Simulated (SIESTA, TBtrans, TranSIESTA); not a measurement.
**two Nb(100) faces with their outer planes 4.3 Å apart: electron transport**

Aim: the current through two Nb(100) faces with their outer planes 4.3 Å apart as the bias grows, with the potential solved under bias. The current runs along the third cell vector; the first and last atoms are layers of the leads.

Main program and level: SIESTA 5.4.2, TranSIESTA 5.4.2 and TBtrans 5.4.2; PBE, numerical atomic orbitals (DZP), PseudoDojo norm-conserving files converted to PSML; Green functions with half-infinite leads, in the first sound run; inputs show where later runs differ.

Most raw output is cut from this account.

**1. Starting point**

The cell holds 12 atoms: 12 Nb. Its edges and angles: a = 3.320 Å, b = 3.320 Å, c = 22.560 Å, α = 90.0°, β = 90.0°, γ = 90.0°. Regions: left electrode layer, 4 atoms (4 Nb); scattering region, 4 atoms (4 Nb); right electrode layer, 4 atoms (4 Nb). The structure's axis is c.

As a file:

```xyz
12
Lattice="3.3200 0.0000 0.0000 0.0000 3.3200 0.0000 0.0000 0.0000 22.5600" Properties=species:S:1:pos:R:3 pbc="T T T"
Nb    0.0000    0.0000    0.8300
Nb    1.6600    1.6600    2.4900
Nb    0.0000    0.0000    4.1500
Nb    1.6600    1.6600    5.8100
Nb    0.0000    0.0000    7.4700
Nb    1.6600    1.6600    9.1300
Nb    0.0000    0.0000   13.4300
Nb    1.6600    1.6600   15.0900
Nb    0.0000    0.0000   16.7500
Nb    1.6600    1.6600   18.4100
Nb    0.0000    0.0000   20.0700
Nb    1.6600    1.6600   21.7300
```

**2. One principal layer of the lead**

The half-infinite leads enter through self-energies, which come from the Hamiltonian of one bulk principal layer. This run also gives the lead's Fermi level, to which the junction is matched.

ELEC.fdf reads:

```
SystemLabel ELEC
NumberOfAtoms 4
NumberOfSpecies 1
%block ChemicalSpeciesLabel
  1 41 Nb
%endblock ChemicalSpeciesLabel
LatticeConstant 1.0 Ang
%block LatticeVectors
  3.320000 0.000000 0.000000
  0.000000 3.320000 0.000000
  0.000000 0.000000 6.640000
%endblock LatticeVectors
AtomicCoordinatesFormat Ang
%block AtomicCoordinatesAndAtomicSpecies
  0.000000 0.000000 0.830000 1
  1.660000 1.660000 2.490000 1
  0.000000 0.000000 4.150000 1
  1.660000 1.660000 5.810000 1
%endblock AtomicCoordinatesAndAtomicSpecies
XC.Functional GGA
XC.Authors PBE
PAO.BasisSize DZP
PAO.EnergyShift 0.01 Ry
PAO.SplitNorm 0.15
Mesh.Cutoff 300 Ry
ElectronicTemperature 300 K
Spin non-polarized
MaxSCFIterations 200
SCF.MustConverge true
SCF.DM.Tolerance 0.0001
SCF.H.Tolerance 0.001 eV
SCF.Mixer.Method Pulay
SCF.Mixer.Weight 0.05
SCF.Mixer.History 10
WriteMullikenPop 1
%block kgrid.MonkhorstPack
  8 0 0 0.0
  0 8 0 0.0
  0 0 14 0.0
%endblock kgrid.MonkhorstPack
Diag.ParallelOverK true
TS.HS.Save true
TS.DE.Save true
```

Run with:

```console
$ OMP_NUM_THREADS=1 mpirun -n 4 siesta ELEC.fdf > main.lead.out
```

It took 13 s on 4 MPI ranks of Arm Neoverse V1, shared host; peak memory 0.72 GiB.

This step gave:

```yaml
free_energy: -6776.6581 eV
fermi_energy: -4.189 eV
orbitals: 76
largest_coupling_past_the_next_principal_layer: 0 eV
```

SIESTA lists orbital radii in bohr. The longest on the lead's atoms, 7.97 bohr, is 4.22 Å, so two such orbitals overlap up to 8.43 Å; the nearest atoms of layers two apart are 8.63 Å apart. The projectors of the pseudopotentials let the Hamiltonian reach a little farther than the overlap.

The open system couples each principal layer to its neighbours alone. The stored Hamiltonian has no element past the next layer.

**3. The junction at zero bias, case first run**

This step: PBE, numerical atomic orbitals (DZP), PseudoDojo norm-conserving files converted to PSML; open system by non-equilibrium Green functions (TranSIESTA 5.4.2).

Now the junction itself. A periodic cycle gives a start, then the density is found from Green functions with open boundaries, summed on a complex contour that starts below the deepest valence shell.

DEV.fdf reads:

```
SystemLabel DEV
NumberOfAtoms 12
NumberOfSpecies 1
%block ChemicalSpeciesLabel
  1 41 Nb
%endblock ChemicalSpeciesLabel
LatticeConstant 1.0 Ang
%block LatticeVectors
  3.320000 0.000000 0.000000
  0.000000 3.320000 0.000000
  0.000000 0.000000 22.560000
%endblock LatticeVectors
AtomicCoordinatesFormat Ang
%block AtomicCoordinatesAndAtomicSpecies
  0.000000 0.000000 0.830000 1
  1.660000 1.660000 2.490000 1
  0.000000 0.000000 4.150000 1
  1.660000 1.660000 5.810000 1
  0.000000 0.000000 7.470000 1
  1.660000 1.660000 9.130000 1
  0.000000 0.000000 13.430000 1
  1.660000 1.660000 15.090000 1
  0.000000 0.000000 16.750000 1
  1.660000 1.660000 18.410000 1
  0.000000 0.000000 20.070000 1
  1.660000 1.660000 21.730000 1
%endblock AtomicCoordinatesAndAtomicSpecies
XC.Functional GGA
XC.Authors PBE
PAO.BasisSize DZP
PAO.EnergyShift 0.01 Ry
PAO.SplitNorm 0.15
Mesh.Cutoff 300 Ry
ElectronicTemperature 300 K
Spin non-polarized
MaxSCFIterations 200
SCF.MustConverge true
SCF.DM.Tolerance 0.002
SCF.H.Tolerance 0.03 eV
TS.SCF.DM.Tolerance 0.0001
TS.SCF.H.Tolerance 2.205e-04 Ry
SCF.Mixer.Method Pulay
SCF.Mixer.Weight 0.05
SCF.Mixer.History 10
WriteMullikenPop 1
%block kgrid.MonkhorstPack
  8 0 0 0.0
  0 8 0 0.0
  0 0 2 0.0
%endblock kgrid.MonkhorstPack
%block TS.Elecs
  Left
  Right
%endblock TS.Elecs
%block TS.Elec.Left
  HS ELEC.TSHS
  DM-init bulk
  chemical-potential Left
  semi-inf-direction -A3
  electrode-position 1
  bulk true
  Eta 0.0001 eV
  Out-of-core true
  tbt.Out-of-core false
%endblock TS.Elec.Left
%block TS.Elec.Right
  HS ELEC.TSHS
  DM-init bulk
  chemical-potential Right
  semi-inf-direction +A3
  electrode-position end -1
  bulk true
  Eta 0.0001 eV
  Out-of-core true
  tbt.Out-of-core false
%endblock TS.Elec.Right
%block TS.ChemPots
  Left
  Right
%endblock TS.ChemPots
%block TS.ChemPot.Left
  mu V/2
  contour.eq
    begin
      C-Left
      T-Left
    end
%endblock TS.ChemPot.Left
%block TS.Contour.C-Left
  part circle
  from -80.0 eV + V/2 to -10 kT + V/2
  points 40
  method g-legendre
%endblock TS.Contour.C-Left
%block TS.Contour.T-Left
  part tail
  from prev to inf
  points 10
  method g-fermi
%endblock TS.Contour.T-Left
%block TS.ChemPot.Right
  mu -V/2
  contour.eq
    begin
      C-Right
      T-Right
    end
%endblock TS.ChemPot.Right
%block TS.Contour.C-Right
  part circle
  from -80.0 eV - V/2 to -10 kT - V/2
  points 40
  method g-legendre
%endblock TS.Contour.C-Right
%block TS.Contour.T-Right
  part tail
  from prev to inf
  points 10
  method g-fermi
%endblock TS.Contour.T-Right
TS.Elecs.Neglect.Principal true
TS.Contours.Eq.Pole 2.5 eV
%block TS.Contours.nEq
  neq
%endblock TS.Contours.nEq
%block TS.Contour.nEq.neq
  part line
  from -|V|/2 - 5 kT to |V|/2 + 5 kT
  delta 0.02 eV
  method mid-rule
%endblock TS.Contour.nEq.neq
Diag.ParallelOverK true
SaveElectrostaticPotential true
DM.UseSaveDM true
SolutionMethod transiesta
TS.Voltage 0 eV
TS.SCF.dQ.Converge false
TS.Contours.nEq.Eta 0.005 eV
```

Run with:

```console
$ OMP_NUM_THREADS=1 mpirun -n 4 siesta DEV.fdf > main.scf0.out
```

Wall time 2.8 min (4 MPI ranks); peak memory 0.96 GiB.

Numbers from this step:

```
orbitals                         : 228
excess charge of the open region : -0.00701 e
```

The open region is not held to a fixed charge; it ends 0.0070 electron under neutrality, which is small.

**4. T(E) at 0 V, case first run**

This step: PBE, numerical atomic orbitals (DZP), PseudoDojo norm-conserving files converted to PSML; open system by non-equilibrium Green functions (TBtrans 5.4.2).

With the Hamiltonian fixed, the transmission follows on an energy grid along the real axis; no further self-consistency is needed.

TBT.fdf reads:

```
TS.Voltage 0 eV
%block TBT.k
  16 0 0 0.0
  0 16 0 0.0
  0 0 1 0.0
%endblock TBT.k
%block TBT.Contour.line
  from -1.02 eV to 1.02 eV
  delta 0.04 eV
  method mid-rule
%endblock TBT.Contour.line
TBT.T.Bulk true
TBT.DOS.Gf true
TBT.T.Eig 0
TBT.Elecs.Eta 0.0001 eV
%include DEV.fdf
```

Run with:

```console
$ OMP_NUM_THREADS=1 mpirun -n 4 tbtrans TBT.fdf > main.tbt0.out
```

The job ended after 88 s (4 MPI ranks; peak memory 0.22 GiB).

This step gave:

| Quantity | Value |
| --- | --- |
| transmission at the Fermi level | 0.3837 |
| open channels of the lead | 2.680 |
| conductance | 0.3806 G₀ |
| conductance per area | 2.68e14 S/m² |
| thermopower | -5.897 μV/K |

One spin. Transmission against energy, zero at the Fermi level:

energy (eV), transmission and a bar from the least value:
```
   -1.000      0.184 
   -0.920      0.231 #####
   -0.880      0.244 ######
   -0.840      0.281 ##########
   -0.800      0.252 #######
   -0.720      0.281 ##########
   -0.640      0.238 ######
   -0.600      0.236 #####
   -0.520      0.247 #######
   -0.440      0.257 ########
   -0.360      0.284 ##########
   -0.320      0.277 ##########
   -0.240      0.347 #################
   -0.160      0.354 ##################
   -0.120      0.357 ##################
   -0.040      0.364 ###################
    0.000      0.384 #####################
    0.040      0.386 #####################
    0.120      0.459 #############################
    0.160      0.469 ##############################
    0.240      0.437 ###########################
    0.320      0.300 ############
    0.360      0.329 ###############
    0.440      0.272 #########
    0.520      0.247 #######
    0.600      0.281 ##########
    0.640      0.295 ############
    0.720      0.247 #######
    0.800      0.251 #######
    0.880      0.244 ######
    0.920      0.226 ####
    1.000      0.219 ####
```

At the mean Fermi level; k in fractions of b1, b2. Transmission by k, the first 40 of 130 rows:

| k1 | k2 | weight | t |
| --- | --- | --- | --- |
| -0.4375 | 0 | 0.007812 | 1.205 |
| -0.375 | 0 | 0.007812 | 0.5217 |
| -0.3125 | 0 | 0.007812 | 0.328 |
| -0.25 | 0 | 0.007812 | 0.6307 |
| -0.1875 | 0 | 0.007812 | 0.4424 |
| -0.125 | 0 | 0.007812 | 0.03009 |
| -0.0625 | 0 | 0.007812 | 6.84e-4 |
| 0 | 0 | 0.003906 | 4.04e-4 |
| 0.5 | 0 | 0.003906 | 1.536 |
| -0.4375 | 0.0625 | 0.007812 | 1.137 |
| -0.375 | 0.0625 | 0.007812 | 0.9578 |
| -0.3125 | 0.0625 | 0.007812 | 0.7755 |
| -0.25 | 0.0625 | 0.007812 | 0.4068 |
| -0.1875 | 0.0625 | 0.007812 | 0.979 |
| -0.125 | 0.0625 | 0.007812 | 0.6057 |
| -0.0625 | 0.0625 | 0.007812 | 0.9905 |
| 0 | 0.0625 | 0.007812 | 6.84e-4 |
| 0.0625 | 0.0625 | 0.007812 | 0.9905 |
| 0.125 | 0.0625 | 0.007812 | 0.6057 |
| 0.1875 | 0.0625 | 0.007812 | 0.979 |
| 0.25 | 0.0625 | 0.007812 | 0.4068 |
| 0.3125 | 0.0625 | 0.007812 | 0.7755 |
| 0.375 | 0.0625 | 0.007812 | 0.9578 |
| 0.4375 | 0.0625 | 0.007812 | 1.137 |
| 0.5 | 0.0625 | 0.007812 | 1.22 |
| -0.4375 | 0.125 | 0.007812 | 0.396 |
| -0.375 | 0.125 | 0.007812 | 0.8572 |
| -0.3125 | 0.125 | 0.007812 | 0.7824 |
| -0.25 | 0.125 | 0.007812 | 0.08601 |
| -0.1875 | 0.125 | 0.007812 | 0.1625 |
| -0.125 | 0.125 | 0.007812 | 0.981 |
| -0.0625 | 0.125 | 0.007812 | 0.6057 |
| 0 | 0.125 | 0.007812 | 0.03009 |
| 0.0625 | 0.125 | 0.007812 | 0.6057 |
| 0.125 | 0.125 | 0.007812 | 0.981 |
| 0.1875 | 0.125 | 0.007812 | 0.1625 |
| 0.25 | 0.125 | 0.007812 | 0.08601 |
| 0.3125 | 0.125 | 0.007812 | 0.7824 |
| 0.375 | 0.125 | 0.007812 | 0.8572 |
| 0.4375 | 0.125 | 0.007812 | 0.396 |

Mulliken DOS an atom, one spin over height of the atomic layer and energy from the Fermi level.

Ten even steps from '_' (0.15 states/eV) to '@' (1.49 states/eV), each cell a mean:
```
__::::__
__----__
__++++__
__====__
__++++__
..====..
..####..
::@@@@::
--@@@@--
::####::
::====::
::====::
::====::
--====--
--****--
::====::
--====--
::----::
::====::
==****==
**%%%%**
::====::
```
Columns: height of the atomic layer (Å) from 7.47 to 15.1 (not evenly spaced); rows upwards: energy from the Fermi level (eV) from -1 to 1.

One spin. Open channels of the lead against energy, zero at the Fermi level:

| energy (eV) | open channels of the lead |
| --- | --- |
| -1.000 | 1.92 |
| -0.960 | 1.85 |
| -0.880 | 1.89 |
| -0.840 | 1.98 |
| -0.800 | 1.89 |
| -0.720 | 1.92 |
| -0.680 | 1.88 |
| -0.640 | 1.95 |
| -0.560 | 2.01 |
| -0.520 | 2.08 |
| -0.440 | 2.35 |
| -0.400 | 2.67 |
| -0.360 | 2.73 |
| -0.280 | 3.13 |
| -0.240 | 3.35 |
| -0.200 | 3.21 |
| -0.120 | 3.00 |
| -0.080 | 3.01 |
| -0.040 | 2.98 |
| 0.000 | 2.68 |
| 0.040 | 2.67 |
| 0.080 | 2.51 |
| 0.120 | 2.45 |
| 0.200 | 2.26 |
| 0.240 | 2.09 |
| 0.280 | 2.04 |
| 0.360 | 1.74 |
| 0.400 | 1.73 |
| 0.440 | 1.69 |
| 0.520 | 1.60 |
| 0.560 | 1.44 |
| 0.640 | 1.35 |
| 0.680 | 1.40 |
| 0.720 | 1.37 |
| 0.800 | 1.37 |
| 0.840 | 1.37 |
| 0.880 | 1.35 |
| 0.960 | 1.38 |
| 1.000 | 1.34 |

One spin; device region. Density of states, device against energy, zero at the Fermi level; read off at these points:

| energy (eV) | density of states, device (states/eV) |
| --- | --- |
| -1.000 | 2.42 |
| -0.920 | 2.84 |
| -0.840 | 10.8 |
| -0.800 | 2.33 |
| -0.720 | 2.73 |
| -0.600 | 2.47 |
| -0.520 | 3.00 |
| -0.440 | 2.41 |
| -0.360 | 4.68 |
| -0.320 | 2.31 |
| -0.240 | 2.60 |
| -0.160 | 2.58 |
| -0.040 | 2.39 |
| 0.000 | 2.92 |
| 0.040 | 2.44 |
| 0.160 | 3.36 |
| 0.200 | 4.29 |
| 0.240 | 3.86 |
| 0.320 | 3.88 |
| 0.440 | 2.83 |
| 0.520 | 2.05 |
| 0.600 | 1.95 |
| 0.720 | 1.45 |
| 0.800 | 3.39 |
| 0.920 | 1.70 |
| 1.000 | 1.03 |

The conductance is 0.381 G0. By hand: With G0 = 2e²/h = 77.48 µS, G = 0.381 × 77.48 µS = 29.5 µS, a resistance of 33.9 kΩ a cell. Mott's formula S = −(π²k²T/3e) d ln T/dE has the factor 7.33 µV/K × eV at 300 K; T(−0.05 eV) = 0.3633 and T(+0.05 eV) = 0.3905 give a slope of 0.723 per eV and S ≈ -5.30 µV/K, against -5.90 from the full integral. Per area that is a resistance of 0.00374 Ω µm², or 3.22 fΩ m² once the contact resistance of the lead's 2.759 channels (thermal mean) is taken off.

**5. The open system under bias**

This step: PBE, numerical atomic orbitals (DZP), PseudoDojo norm-conserving files converted to PSML; open system by non-equilibrium Green functions (TranSIESTA 5.4.2).

The lower lead's level is set to -0.15 eV and the upper one's to +0.15 eV. The run starts from the density of the voltage before, since a large jump in bias often fails to converge.

Edit DEV.fdf of step 3 so:

```diff
@@ -35,3 +35,3 @@
 Spin non-polarized
-MaxSCFIterations 200
+MaxSCFIterations 120
 SCF.MustConverge true
@@ -40,6 +40,6 @@
 TS.SCF.DM.Tolerance 0.0001
-TS.SCF.H.Tolerance 2.205e-04 Ry
+TS.SCF.H.Tolerance 3.675e-04 Ry
 SCF.Mixer.Method Pulay
 SCF.Mixer.Weight 0.05
-SCF.Mixer.History 10
+SCF.Mixer.History 4
 WriteMullikenPop 1
@@ -135,3 +135,3 @@
 SolutionMethod transiesta
-TS.Voltage 0 eV
+TS.Voltage -0.3 eV
 TS.SCF.dQ.Converge false
```

Run with:

```console
$ OMP_NUM_THREADS=1 mpirun -n 4 siesta DEV.fdf > main.scf-0.3.out
```

It took 16 min on 4 MPI ranks; peak memory 0.88 GiB.

Under bias the cycle did not settle; smaller steps in voltage or gentler mixing are the usual cure. The sweep ends here.

**6. Self-consistent junction, 0 V: bulk = false, negf = false and bias = [0]**

This step: PBE, numerical atomic orbitals (DZP), PseudoDojo norm-conserving files converted to PSML; periodic run of the junction (SIESTA 5.4.2).

Changed here: bulk no, periodic cell. Taking the junction's own Hamiltonian in the lead layers tests how bulk-like they are.

Edit DEV.fdf of step 5 so:

```diff
@@ -35,11 +35,9 @@
 Spin non-polarized
-MaxSCFIterations 120
+MaxSCFIterations 200
 SCF.MustConverge true
-SCF.DM.Tolerance 0.002
-SCF.H.Tolerance 0.03 eV
-TS.SCF.DM.Tolerance 0.0001
-TS.SCF.H.Tolerance 3.675e-04 Ry
+SCF.DM.Tolerance 0.0001
+SCF.H.Tolerance 0.001 eV
 SCF.Mixer.Method Pulay
 SCF.Mixer.Weight 0.05
-SCF.Mixer.History 4
+SCF.Mixer.History 10
 WriteMullikenPop 1
@@ -56,3 +54,2 @@
   HS ELEC.TSHS
-  DM-init bulk
   chemical-potential Left
@@ -60,3 +57,3 @@
   electrode-position 1
-  bulk true
+  bulk false
   Eta 0.0001 eV
@@ -67,3 +64,2 @@
   HS ELEC.TSHS
-  DM-init bulk
   chemical-potential Right
@@ -71,3 +67,3 @@
   electrode-position end -1
-  bulk true
+  bulk false
   Eta 0.0001 eV
@@ -134,5 +130,3 @@
 DM.UseSaveDM true
-SolutionMethod transiesta
-TS.Voltage -0.3 eV
-TS.SCF.dQ.Converge false
-TS.Contours.nEq.Eta 0.005 eV
+SolutionMethod diagon
+TS.HS.Save true
```

Run with:

```console
$ OMP_NUM_THREADS=1 mpirun -n 4 siesta DEV.fdf > main.v0.scf0.out
```

Run time: 62 s. Hardware: 4 MPI ranks; peak memory 0.96 GiB.

This step gave:

- free energy: -20326.6762 eV
- Fermi energy: -3.953 eV

**7. T(E) at 0 V: bulk = false, negf = false and bias = [0]**

This step: PBE, numerical atomic orbitals (DZP), PseudoDojo norm-conserving files converted to PSML; Hamiltonian of the periodic cell between leads' self-energies (TBtrans 5.4.2).

Edit TBT.fdf of step 4 so:

```diff
@@ -1,2 +1,3 @@
 TS.Voltage 0 eV
+TBT.HS DEV.TSHS
 %block TBT.k
```

Run with:

```console
$ OMP_NUM_THREADS=1 mpirun -n 4 tbtrans TBT.fdf > main.v0.tbt0.out
```

Run time: 92 s. Hardware: 4 MPI ranks; peak memory 0.2 GiB.

This step gave:

```yaml
transmission_at_the_fermi_level: 0.3782
conductance: 0.3849 G₀
conductance_per_area: 2.71e14 S/m²
```

One spin. Transmission against energy, zero at the Fermi level:

| energy (eV) | transmission |
| --- | --- |
| -1.000 | 0.197 |
| -0.960 | 0.252 |
| -0.880 | 0.266 |
| -0.840 | 0.296 |
| -0.800 | 0.240 |
| -0.720 | 0.235 |
| -0.680 | 0.236 |
| -0.640 | 0.221 |
| -0.560 | 0.224 |
| -0.520 | 0.169 |
| -0.440 | 0.211 |
| -0.400 | 0.266 |
| -0.360 | 0.296 |
| -0.280 | 0.291 |
| -0.240 | 0.335 |
| -0.200 | 0.332 |
| -0.120 | 0.365 |
| -0.080 | 0.363 |
| -0.040 | 0.370 |
| 0.000 | 0.378 |
| 0.040 | 0.399 |
| 0.080 | 0.423 |
| 0.120 | 0.474 |
| 0.160 | 0.488 |
| 0.200 | 0.446 |
| 0.240 | 0.405 |
| 0.280 | 0.325 |
| 0.360 | 0.309 |
| 0.400 | 0.258 |
| 0.440 | 0.264 |
| 0.520 | 0.255 |
| 0.560 | 0.274 |
| 0.600 | 0.303 |
| 0.640 | 0.291 |
| 0.680 | 0.253 |
| 0.720 | 0.249 |
| 0.800 | 0.267 |
| 0.840 | 0.266 |
| 0.880 | 0.229 |
| 0.960 | 0.235 |
| 1.000 | 0.220 |

The conductance is 0.385 G0, 1.1 % over that of the case first run. Per area that is a resistance of 0.00370 Ω µm², or 3.18 fΩ m² once the contact resistance of the lead's 2.759 channels (thermal mean) is taken off.

**8. Outcome**

- conductance, first run: 0.381 G₀
- conductance, bulk no, periodic cell: 0.385 G₀

What this shows: The zero-bias conductance is 0.381 G0; for this first case no current-voltage curve was obtained, because fewer than two biased runs ended. In the case first run the junction passes 14 % of what the lead's channels allow. The geometry stands as built, unrelaxed; at zero bias the first case bears forces up to 0.84 eV/Å on atoms away from the electrode layers. The transverse mesh and the energy step were not refined, so the conductance is not shown to be converged. TranSIESTA warns that the electrodes have fewer than the 20 k-points along the current that it recommends. Of the session's 7 records, 1 is not shown: repeated electrode runs and relaxations, cycles of the same form as earlier ones, some side tests of settings, or summaries that rest on unsound runs.

[Logs are printed without paths, hosts, clocks, repeated set-up lines and the standing remarks that a program may print on its own settings, such as how far it seeks lower states.]

[Hosts, paths, dates, database ids (printed as entryN), source tags and the programs' standing remarks are cut or masked in the printed files.]
